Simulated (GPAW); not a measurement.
# Core-hole calculation of the N K edge in Ta2N (P-3m1), part 2 of 3

Aim: the dependence of the N K near-edge features of Ta2N (P-3m1) on volume.

GPAW 26.7.0; X-ray absorption from dipole matrix elements to empty bands, plane-wave PAW LDA.

So far. Step 2 (Ground state of the crystal): The mesh shows no gap, so the system is treated as a metal and the core electron is put at the Fermi level (neutral cell).

### Step 4. Spectrum with XCH, N atom 3

The holes are 5.8 Å apart. In GPAW the data set carries the hole's charge, so charge=0 means a charged cell and charge=-1 a neutral one. The excited electron is kept in the cell, where it fills the lowest empty states and screens the hole. After the field has converged, empty bands are computed with the density fixed and the dipole matrix elements are summed.

The absorber has 6 Ta at 2.18 Å (octahedral, site symmetry -3m).

Input file xas.py:

```python
import numpy as np
from ase import Atoms
from ase.parallel import parprint, paropen
from gpaw import GPAW, PW, FermiDirac, Mixer, MixerDif, setup_paths
from gpaw.test import gen
setup_paths.insert(0, '.')
gen('N', name='fch1s', xcname='LDA', corehole=(1, 0, 1), write_xml=True)
from gpaw.mpi import world
world.barrier()

atoms = Atoms('Ta8N4',
    cell=[[-3.11286151, 0, -4.869841],
     [3.11286151, 0, -4.869841],
     [3.11286151, -5.39163429, 0]],
    scaled_positions=[[0.70597783, 0.03931117, 0.66666667],
     [0.70597783, 0.03931117, 0.16666667],
     [0.20597783, 0.53931117, 0.66666667],
     [0.20597783, 0.53931117, 0.16666667],
     [0.29402217, 0.96068883, 0.83333333],
     [0.29402217, 0.96068883, 0.33333333],
     [0.79402217, 0.46068883, 0.83333333],
     [0.79402217, 0.46068883, 0.33333333],
     [0, 0, 0],
     [0, 0, 0.5],
     [0.5, 0.5, 0],
     [0.5, 0.5, 0.5]],
    pbc=True)
atoms.calc = calc = GPAW(legacy_gpaw=True, mode=PW(500), xc='LDA', setups={8: 'fch1s'},
    kpts={'size': (4, 4, 4), 'gamma': True}, occupations=FermiDirac(0.1),
    charge=-1, mixer=Mixer(0.1, 5, 50), maxiter=150,
    convergence={'density': 0.0001}, txt='scf.txt')
energy = atoms.get_potential_energy() + calc.get_reference_energy()
ef = calc.get_fermi_level()
out = dict(energy=energy, fermi=ef, forces=atoms.get_forces().tolist())
parprint(f'all-electron energy {energy:.4f} eV, Fermi level {ef:.4f} eV')
ev = np.array([[calc.get_eigenvalues(k, s) for k in range(len(calc.get_ibz_k_points()))] for s in range(calc.get_number_of_spins())])
out['homo'], out['lumo'], out['counts'] = ev[ev < ef].max(), ev[ev > ef].min(), sorted(set((ev < ef).sum((0, 2)).tolist()))
out['filled'] = (ev[:, 0] < ef).sum(1).tolist()

from ase.units import Ha
from gpaw.xas import dipole_matrix_elements
nb = int(calc.get_number_of_electrons() / 2) + 140
top, nb = nb, nb + 8 + nb // 12
nscf = calc.fixed_density(kpts={'size': (4, 4, 4), 'gamma': True}, nbands=nb,
    convergence={'bands': top, 'eigenstates': 1e-5}, maxiter=60, txt='nscf.txt')
cell = atoms.cell.array
ops = [cell.T @ U.T @ np.linalg.inv(cell.T) for U in nscf.wfs.kd.symmetry.op_scc]
E = np.arange(-6, 34, 0.1)
fwhm = np.interp(E, [4, 25], [0.9, 3.5])
Y, X, zero, highest = 0, 0, 1e9, 1e9
for spin in range(nscf.get_number_of_spins()):
    wfs = nscf.wfs
    A = dipole_matrix_elements(wfs.setups[8])
    eps = np.zeros((wfs.kd.nibzkpts, nb))
    d = np.zeros((3, A.shape[1], wfs.kd.nibzkpts, nb), complex)
    for kpt in wfs.kpt_u:
        if kpt.s == spin and 8 in kpt.P_ani:
            eps[kpt.k] = kpt.eps_n * Ha
            d[:, :, kpt.k] = (kpt.weight * wfs.nspins / 2) ** 0.5 * np.inner(A, kpt.P_ani[8])
    world.sum(eps)
    world.sum(d)
    T = np.einsum('amkn,bmkn->abkn', d, d.conj()).real
    T = sum(np.einsum('ai,ijkn,bj->abkn', R, T, R) for R in ops) / len(ops)
    empty = eps > ef
    zero, highest = min(zero, eps[empty].min()), min(highest, eps[:, top - 1].min())
    lines = [(eps, T, empty)] if spin == 0 else lines + [(eps, T, empty)]
for eps, T, empty in lines:
    f = np.einsum('aakn->akn', T).reshape(3, -1)
    x = eps.ravel() - zero
    w = np.interp(x, E, fwhm) / 2.35482
    g = np.exp(-0.5 * ((E[:, None] - x) / w) ** 2) / (w * (2 * np.pi) ** 0.5)
    Y = Y + (f * empty.ravel()) @ g.T
    X = X + (f * ~empty.ravel()) @ g.T
out.update(E=E.round(2).tolist(), xas=Y.tolist(), xes=X.tolist(), zero=zero, valid=highest - zero, nk=len(eps), nb=nb)
for i in range(0, len(E), 10):
    parprint(f'{E[i]:7.2f}', *(f'{v:10.3e}' for v in Y[:, i]))
import json
with paropen('out.json', 'w') as f:
    json.dump(out, f)
```

The run is started by

```bash
$ OMP_NUM_THREADS=1 mpirun -n 2 gpaw python xas.py
```

Numbers of over 12 decimals in the logs are rounded to 6 here.

The log of the run:

```text
Input parameters:
  charge: -1
  convergence: {density: 0.0001}
  kpts: {gamma: True,
         size: (4, 4, 4)}
  maxiter: 150
  mixer: {backend: pulay,
          beta: 0.1,
          method: separate,
          nmaxold: 5,
          weight: 50}
  mode: {ecut: 500.0,
         name: pw}
  occupations: {fixmagmom: False,
                name: fermi-dirac,
                width: 0.1}
  setups: {8: fch1s}

Initialize ...

[... PAW data sets ...]

Reference energy: -3396845.314180  # eV

Spin-paired calculation

[... convergence settings ...]
Symmetries present (total): 4
  [... symmetry matrices ...]

64 k-points: 4 x 4 x 4 Monkhorst-Pack grid + [1/8,1/8,1/8]
24 k-points in the irreducible part of the Brillouin zone
       k-points in crystal coordinates                weights
   0:     0.00000000    0.00000000    0.00000000          1/64
   1:     0.00000000    0.00000000    0.25000000          2/64
   2:     0.00000000    0.00000000    0.50000000          1/64
   3:     0.25000000   -0.25000000   -0.25000000          2/64
   4:     0.25000000   -0.25000000    0.25000000          2/64
   5:     0.25000000   -0.25000000    0.50000000          4/64
   6:     0.25000000    0.00000000   -0.25000000          4/64
   7:     0.25000000    0.00000000    0.00000000          4/64
   8:     0.25000000    0.00000000    0.25000000          4/64
   9:     0.25000000    0.00000000    0.50000000          4/64
          ...
  23:     0.50000000    0.50000000    0.50000000          1/64

Wave functions: Plane wave expansion
  Cutoff energy: 500.000 eV
  Number of coefficients (min, max): 4110, 4193
  Pulay-stress correction: 0.000000 eV/Ang^3 (de/decut=0.000000)
  Using FFTW library
  Wavefunction extrapolation:
    Improved wavefunction reuse through dual PAW basis

Occupation numbers: Fermi-Dirac:
  width: 0.1000  # eV

Eigensolver
   Davidson(niter=2)

Densities:
  Coarse grid: 35*35*35 grid
  Fine grid: 70*70*70 grid
  Total Charge: 0.000000

Density mixing:
  Method: separate
  Backend: pulay
  Linear mixing parameter: 0.1
  old densities: 5
  Width of damping distribution: 1.1
  Damping of long wavelength oscillations: 50

[... Hamiltonian set-up ...]
Number of atoms: 12
Number of atomic orbitals: 120
Number of bands in calculation: 79
Number of valence electrons: 125
Bands to converge: occupied

... initialized

Initializing position-dependent things.

Density initialized from atomic densities
Creating initial wave functions:
  79 bands from LCAO basis set

              N
                N

         Ta      Ta
              N
           Ta      Ta
                N
            Ta      Ta
               Ta     Ta

Atomic positions and initial magnetic moments

Positions:
   0 Ta     0.000000   -3.594423   -3.629439    ( 0.0000,  0.0000,  0.0000)
   1 Ta    -1.556431   -0.898606   -3.629439    ( 0.0000,  0.0000,  0.0000)
   2 Ta     3.112862   -3.594423   -3.629439    ( 0.0000,  0.0000,  0.0000)
   3 Ta     1.556431   -0.898606   -3.629439    ( 0.0000,  0.0000,  0.0000)
   4 Ta     4.669292   -4.493029   -6.110243    ( 0.0000,  0.0000,  0.0000)
   5 Ta     3.112861   -1.797211   -6.110243    ( 0.0000,  0.0000,  0.0000)
   6 Ta     1.556431   -4.493029   -6.110243    ( 0.0000,  0.0000,  0.0000)
   7 Ta    -0.000000   -1.797211   -6.110243    ( 0.0000,  0.0000,  0.0000)
   8 N      0.000000    0.000000    0.000000    ( 0.0000,  0.0000,  0.0000)
   9 N      1.556431   -2.695817    0.000000    ( 0.0000,  0.0000,  0.0000)
  10 N      0.000000    0.000000   -4.869841    ( 0.0000,  0.0000,  0.0000)
  11 N      1.556431   -2.695817   -4.869841    ( 0.0000,  0.0000,  0.0000)

Unit cell:
           periodic     x           y           z      points  spacing
  1. axis:    yes   -3.112862    0.000000   -4.869841    35     0.1348
  2. axis:    yes    3.112862    0.000000   -4.869841    35     0.1348
  3. axis:    yes    3.112862   -5.391634    0.000000    35     0.1540

  Lengths:   5.779728   5.779728   6.225723
  Angles:   74.377898 105.622102  65.174416

Effective grid spacing dv^(1/3) = 0.1562

iter:   1  -160.949785
iter:   2  -152.955072   -0.63  -1.11
iter:   3  -147.365420   -0.29  -1.21
iter:   4  -147.134469   -1.37  -1.42
iter:   5  -146.909033   -1.60  -1.52
iter:   6  -147.015874   -1.24  -1.71
iter:   7  -146.833180   -2.03  -2.10
iter:   8  -146.827207   -2.60  -2.27
iter:   9  -146.816748c  -2.56  -2.37
iter:  10  -146.813654c  -3.47  -2.76
iter:  11  -146.811721c  -3.92  -2.89
iter:  12  -146.812217c  -3.84  -3.04
iter:  13  -146.810547c  -4.02  -3.08
iter:  14  -146.810569c  -4.80  -3.76
iter:  15  -146.810564c  -5.88  -3.82
iter:  16  -146.810557c  -6.29  -3.96
iter:  17  -146.810556c  -7.03  -4.12c
iter:  18  -146.810552c  -7.00  -4.17c
iter:  19  -146.810552c  -6.92  -4.37c
iter:  20  -146.810552c  -7.58c -4.59c

Converged after 20 iterations.

Dipole moment: (-0.000000, -0.000000, 0.000000) |e|*Ang

Energy contributions relative to reference atoms: (reference = -3396845.314180)

Kinetic:        +65.026886
Potential:      -78.446683
External:        +0.000000
XC:            -130.784359
Entropy (-ST):   -0.199914
Local:           -2.506440
SIC:             +0.000000
--------------------------
Free energy:   -146.910509
Extrapolated:  -146.810552

Showing only first 2 kpts
 Kpt  Band  Eigenvalues  Occupancy
  0    60     12.67643    1.96800
  0    61     12.76098    1.92702
  0    62     12.76222    1.92614
  0    63     13.13019    0.79370

  1    60     11.92622    1.99998
  1    61     12.12434    1.99987
  1    62     12.91455    1.70083
[...]
Fermi level: 13.08833

No gap
No difference between direct/indirect transitions

Forces in eV/Ang:
  0 Ta    0.00000    0.70775    0.17860
  1 Ta    0.80011   -0.58433   -0.05581
  2 Ta    0.00000   -0.09440   -0.68264
  3 Ta   -0.80011   -0.58433   -0.05581
  4 Ta   -0.80011    0.58433    0.05581
  5 Ta    0.00000   -0.70775   -0.17860
  6 Ta    0.80011    0.58433    0.05581
  7 Ta    0.00000    0.09440    0.68264
  8 N     0.00000    0.00000    0.00000
  9 N    -0.00000   -0.00000   -0.00000
 10 N     0.00000    0.00000    0.00000
 11 N     0.00000   -0.00000   -0.00000
Scalar-relativistic atomic LDA calculation for N (Nitrogen, Z=7)
Core hole in 1s state (1s occupation: 1.0)
300 radial gridpoints.
|------------------------------------------------|
|------------------------------------------------|
[... the atom generator's iteration count ...]

Energy contributions:
-------------------------
Kinetic:      +38.530757
XC:            -4.452581
Potential:    -72.816894
-------------------------
Total:        -38.738717

state      eigenvalue         ekin         rmax
-----------------------------------------------
1s^1.0 :   -16.643762    23.347388        0.145
2s^2.0 :    -1.332146     3.154276        0.915
2p^3.0 :    -0.925852     2.958273        0.782
-----------------------------------------------
(units: Bohr and Hartree)

Generating PAW setup
Kinetic energy of the core from tauc = 23.362075
Cutoffs:
rc(s)=1.140
rc(p)=1.000
rc(d)=1.090
rc(vbar)=1.120
rc(comp)=1.090
rc(nct)=1.140

Kinetic energy of the core states: 23.347388
Charge: 1.0
Core electrons: 1.0
Valence electrons: 5.0
Pseudo-core charge: 0.003881
Shape function alpha=8.417
Pseudo-electron charge 4.904142
state    eigenvalue         norm
--------------------------------
2s(2) :    -1.332146     1.098259
*s    :    -0.332146
2p(3) :    -0.925852     0.901248
*p    :     0.074148
*d    :     0.000000
--------------------------------

Diagonalizing with gridspacing h=0.050

state   all-electron     PAW
-------------------------------
2s:      -1.332146    -1.333594
2p:      -0.925852    -0.929974
*d:                   -0.063788
*f:                   -0.013854
-------------------------------
<dir> UserWarning: Initial realspace grid (30,30,35) inconsistent with symmetries.
  warnings.warn(
<dir> UserWarning: Using symmetrized grid: (35,35,35).

  warnings.warn('Using symmetrized grid: ({},{},{}).\n'.format(*N_c))
<dir> UserWarning: Initial realspace grid (30,30,35) inconsistent with symmetries.
  warnings.warn(
<dir> UserWarning: Using symmetrized grid: (35,35,35).

  warnings.warn('Using symmetrized grid: ({},{},{}).\n'.format(*N_c))
all-electron energy -3396992.1247 eV, Fermi level 13.0883 eV
[...]
31.00  8.845e-05  9.082e-05  8.228e-05
  32.00  7.349e-05  7.520e-05  9.188e-05
  33.00  6.676e-05  6.711e-05  9.797e-05
```

Run time: 9.9 min. Hardware: 2 MPI ranks of Arm Neoverse V1, shared host; peak memory 0.69 GiB; 20 min of CPU time.

The N K spectrum, N atom 3, excited-electron core hole (neutral cell) (energy from the lowest empty level; intensity scaled to a mean of 1 over the first 20 eV; polarised curves are means over the symmetry-equivalent atoms):

```csv
E (eV),isotropic,ε ⊥ c,ε ∥ c
-2.0,0.00,0.00,0.00
-1.5,0.00,0.00,0.00
-1.0,0.01,0.01,0.01
-0.5,0.17,0.14,0.23
0.0,0.84,0.79,0.93
0.5,1.65,1.75,1.45
1.0,2.37,2.59,1.93
1.5,2.55,2.52,2.61
2.0,1.84,1.53,2.46
2.5,1.57,1.37,1.96
3.0,1.69,1.57,1.91
3.5,1.46,1.29,1.81
4.0,1.28,1.23,1.39
4.5,1.49,1.65,1.17
5.0,1.66,1.97,1.03
5.5,1.47,1.80,0.81
6.0,1.17,1.40,0.71
6.5,0.92,1.01,0.75
7.0,0.88,0.83,0.98
7.5,0.89,0.73,1.21
8.0,0.86,0.66,1.28
8.5,0.96,0.78,1.32
9.0,1.14,1.03,1.34
9.5,1.19,1.18,1.21
10.0,1.07,1.10,1.00
10.5,0.86,0.89,0.79
11.0,0.67,0.70,0.61
11.5,0.60,0.66,0.48
12.0,0.64,0.75,0.41
12.5,0.72,0.87,0.42
13.0,0.77,0.92,0.48
13.5,0.75,0.85,0.55
14.0,0.68,0.71,0.61
14.5,0.60,0.57,0.65
15.0,0.55,0.49,0.67
15.5,0.54,0.47,0.68
16.0,0.54,0.48,0.67
16.5,0.53,0.48,0.65
17.0,0.51,0.46,0.61
17.5,0.47,0.43,0.55
18.0,0.43,0.40,0.50
18.5,0.41,0.38,0.47
19.0,0.40,0.37,0.47
19.5,0.42,0.38,0.51
20.0,0.45,0.40,0.57
20.5,0.49,0.42,0.64
21.0,0.53,0.44,0.70
21.5,0.56,0.47,0.74
22.0,0.58,0.49,0.76
22.5,0.60,0.52,0.76
23.0,0.62,0.55,0.75
23.5,0.63,0.58,0.73
24.0,0.64,0.61,0.70
24.5,0.65,0.64,0.66
25.0,0.65,0.67,0.62
25.5,0.66,0.71,0.57
26.0,0.68,0.75,0.53
26.5,0.70,0.80,0.49
27.0,0.72,0.85,0.46
27.5,0.74,0.89,0.43
28.0,0.75,0.92,0.42
28.5,0.76,0.93,0.43
29.0,0.76,0.92,0.45
29.5,0.76,0.89,0.49
30.0,0.74,0.83,0.54
30.5,0.71,0.77,0.59
31.0,0.68,0.69,0.64
31.5,0.65,0.63,0.68
32.0,0.62,0.58,0.71
```

Main maxima below 24 eV (height): 1.3 eV (2.62), 3.0 eV (1.69), 5.0 eV (1.66), 9.4 eV (1.19) and 13.1 eV (0.78). A K edge sees empty p states; the first features are N p mixed into the empty d states of the Ta neighbours, and the broad ones above probably into the cations' higher empty bands.

The total-energy difference is 403.06 eV. One term is added: -7.76 eV, since the hole is spin-paired here and a spin-polarised one costs that much less in the free atom (computed apart). The photon energy is then 395.30 eV. The functional leaves an error in such absolute values: in the free atom LDA prices this hole 3.5 eV below PBE (computed apart), and PBE is itself good to a few eV.

### Step 5. Reference energy of the supercell

The cell changes for the next run, so it gets a reference energy of its own.

The cell differs from the one that the last finished run ended in (a 5.780 → 5.601 Å, b 5.780 → 5.601 Å, c 6.226 → 6.033 Å).

Input file scf.py:

```python
import numpy as np
from ase import Atoms
from ase.parallel import parprint, paropen
from gpaw import GPAW, PW, FermiDirac, Mixer, MixerDif, setup_paths
from gpaw.test import gen
setup_paths.insert(0, '.')
gen('N', name='nch1s', xcname='LDA', corehole=(1, 0, 0), write_xml=True)
from gpaw.mpi import world
world.barrier()

atoms = Atoms('Ta8N4',
    cell=[[-3.01652501, 0, -4.71912969],
     [3.01652501, 0, -4.71912969],
     [3.01652501, -5.22477457, 0]],
    scaled_positions=[[0.70597783, 0.03931117, 0.66666667],
     [0.70597783, 0.03931117, 0.16666667],
     [0.20597783, 0.53931117, 0.66666667],
     [0.20597783, 0.53931117, 0.16666667],
     [0.29402217, 0.96068883, 0.83333333],
     [0.29402217, 0.96068883, 0.33333333],
     [0.79402217, 0.46068883, 0.83333333],
     [0.79402217, 0.46068883, 0.33333333],
     [0, 0, 0],
     [0, 0, 0.5],
     [0.5, 0.5, 0],
     [0.5, 0.5, 0.5]],
    pbc=True)
atoms.calc = calc = GPAW(legacy_gpaw=True, mode=PW(500), xc='LDA', setups={8: 'nch1s'},
    kpts={'size': (4, 4, 4), 'gamma': True}, occupations=FermiDirac(0.1),
    charge=0, mixer=Mixer(0.1, 5, 50), maxiter=150,
    convergence={'density': 0.0001}, txt='scf.txt')
energy = atoms.get_potential_energy() + calc.get_reference_energy()
ef = calc.get_fermi_level()
out = dict(energy=energy, fermi=ef, forces=atoms.get_forces().tolist())
parprint(f'all-electron energy {energy:.4f} eV, Fermi level {ef:.4f} eV')
ev = np.array([[calc.get_eigenvalues(k, s) for k in range(len(calc.get_ibz_k_points()))] for s in range(calc.get_number_of_spins())])
out['homo'], out['lumo'], out['counts'] = ev[ev < ef].max(), ev[ev > ef].min(), sorted(set((ev < ef).sum((0, 2)).tolist()))
out['filled'] = (ev[:, 0] < ef).sum(1).tolist()
import json
with paropen('out.json', 'w') as f:
    json.dump(out, f)
```

The run is started by

```bash
$ OMP_NUM_THREADS=1 mpirun -n 2 gpaw python scf.py
```

The log of the run:

```text
Input parameters:
  convergence: {density: 0.0001}
  kpts: {gamma: True,
         size: (4, 4, 4)}
  maxiter: 150
  mixer: {backend: pulay,
          beta: 0.1,
          method: separate,
          nmaxold: 5,
          weight: 50}
  mode: {ecut: 500.0,
         name: pw}
  occupations: {fixmagmom: False,
                name: fermi-dirac,
                width: 0.1}
  setups: {8: nch1s}

Initialize ...

[...]
<dir> UserWarning: Initial realspace grid (30,30,32) inconsistent with symmetries.
  warnings.warn(
<dir> UserWarning: Using symmetrized grid: (32,32,32).

  warnings.warn('Using symmetrized grid: ({},{},{}).\n'.format(*N_c))
<dir> UserWarning: Initial realspace grid (30,30,32) inconsistent with symmetries.
  warnings.warn(
<dir> UserWarning: Using symmetrized grid: (32,32,32).

  warnings.warn('Using symmetrized grid: ({},{},{}).\n'.format(*N_c))
all-electron energy -3397395.3119 eV, Fermi level 14.4953 eV
[key lines of the parts left out:]
Converged after 27 iterations.
Dipole moment: (-0.000000, 0.000000, 0.000000) |e|*Ang
Free energy:   -133.340281
Fermi level: 14.49526
```

The job ended after 2.9 min (2 MPI ranks; peak memory 0.37 GiB; 5.8 min of CPU time).

Reference energy: -3397395.312 eV with the cores included.

### Step 6. Spectrum with XCH, N atom 3

Shorter bonds are expected to push antibonding states and scattering resonances up, and longer ones down; the cell is scaled to test that.

Changed against the first core-hole run: volume scale from 1 to 0.91.

xas.py: that of step 4 with these lines changed.

```diff
@@ -11,5 +11,5 @@
 atoms = Atoms('Ta8N4',
-    cell=[[-3.11286151, 0, -4.869841],
-     [3.11286151, 0, -4.869841],
-     [3.11286151, -5.39163429, 0]],
+    cell=[[-3.01652501, 0, -4.71912969],
+     [3.01652501, 0, -4.71912969],
+     [3.01652501, -5.22477457, 0]],
     scaled_positions=[[0.70597783, 0.03931117, 0.66666667],
@@ -41,5 +41,5 @@
 from gpaw.xas import dipole_matrix_elements
-nb = int(calc.get_number_of_electrons() / 2) + 140
+nb = int(calc.get_number_of_electrons() / 2) + 131
 top, nb = nb, nb + 8 + nb // 12
-nscf = calc.fixed_density(kpts={'size': (4, 4, 4), 'gamma': True}, nbands=nb,
+nscf = calc.fixed_density(kpts={'size': (5, 5, 5), 'gamma': True}, nbands=nb,
     convergence={'bands': top, 'eigenstates': 1e-5}, maxiter=60, txt='nscf.txt')
```

The run is started by

```bash
$ OMP_NUM_THREADS=1 mpirun -n 2 gpaw python xas.py
```

The log of the run:

```text
Input parameters:
  charge: -1
  convergence: {density: 0.0001}
  kpts: {gamma: True,
         size: (4, 4, 4)}
  maxiter: 150
  mixer: {backend: pulay,
          beta: 0.1,
          method: separate,
          nmaxold: 5,
          weight: 50}
  mode: {ecut: 500.0,
         name: pw}
  occupations: {fixmagmom: False,
                name: fermi-dirac,
                width: 0.1}
  setups: {8: fch1s}

Initialize ...

[...]
warnings.warn('Using symmetrized grid: ({},{},{}).\n'.format(*N_c))
<dir> UserWarning: Initial realspace grid (30,30,32) inconsistent with symmetries.
  warnings.warn(
<dir> UserWarning: Using symmetrized grid: (32,32,32).

  warnings.warn('Using symmetrized grid: ({},{},{}).\n'.format(*N_c))
all-electron energy -3396992.1606 eV, Fermi level 14.5816 eV
[...]
32.00  1.057e-04  1.067e-04  6.331e-05
  33.00  9.208e-05  9.416e-05  7.522e-05
[key lines of the parts left out:]
Converged after 18 iterations.
Dipole moment: (-0.000000, 0.000000, 0.000000) |e|*Ang
Free energy:   -146.935616
Fermi level: 14.58162
```

Elapsed: 9.2 min, on 2 MPI ranks; peak memory 0.79 GiB; 18 min of CPU time.

```csv
E (eV),first run,this run
-2.0,0.00,0.00
-1.0,0.01,0.01
0.0,0.84,0.77
1.0,2.37,2.02
2.0,1.84,2.01
3.0,1.69,1.67
4.0,1.28,1.18
5.0,1.66,1.34
6.0,1.17,1.48
7.0,0.88,0.99
8.0,0.86,0.79
9.0,1.14,0.84
10.0,1.07,1.08
11.0,0.67,1.04
12.0,0.64,0.69
13.0,0.77,0.58
14.0,0.68,0.70
15.0,0.55,0.71
16.0,0.54,0.62
17.0,0.51,0.55
18.0,0.43,0.51
19.0,0.40,0.45
20.0,0.45,0.42
21.0,0.53,0.44
22.0,0.58,0.50
23.0,0.62,0.55
24.0,0.64,0.59
25.0,0.65,0.63
26.0,0.68,0.65
27.0,0.72,0.65
28.0,0.75,0.66
29.0,0.76,0.67
30.0,0.74,0.69
31.0,0.68,0.71
32.0,0.62,0.71
```

This run also has another mesh (5×5×5 against 4×4×4), so the 16 % r.m.s. difference can't be laid on the changed setting alone. The highest intensity below 16 eV goes from 1.3 eV (2.62) to 1.5 eV (2.47).

The photon energy of the zero moves by +0.09 eV.

(Continued in part 3 of 3.)

[Banner, clock and machine lines of the logs are left out without a mark of their own.]

[Logs are printed without paths, hosts, clocks, repeated set-up lines and the standing remarks that a program may print on its own settings, such as how far it seeks lower states.]

[Hosts, paths, dates, database ids (printed as entryN), source tags and the programs' standing remarks are cut or masked in the printed files.]

[Lists of maxima count a maximum above −3 eV only where it reaches 4 % of the highest in the window and stands out from its surroundings by 2 % of it (1.5 % where it reaches 55 %); shoulders and weaker maxima are passed over, and of the rest the first, up to two pre-edge ones and the few strongest are named.]
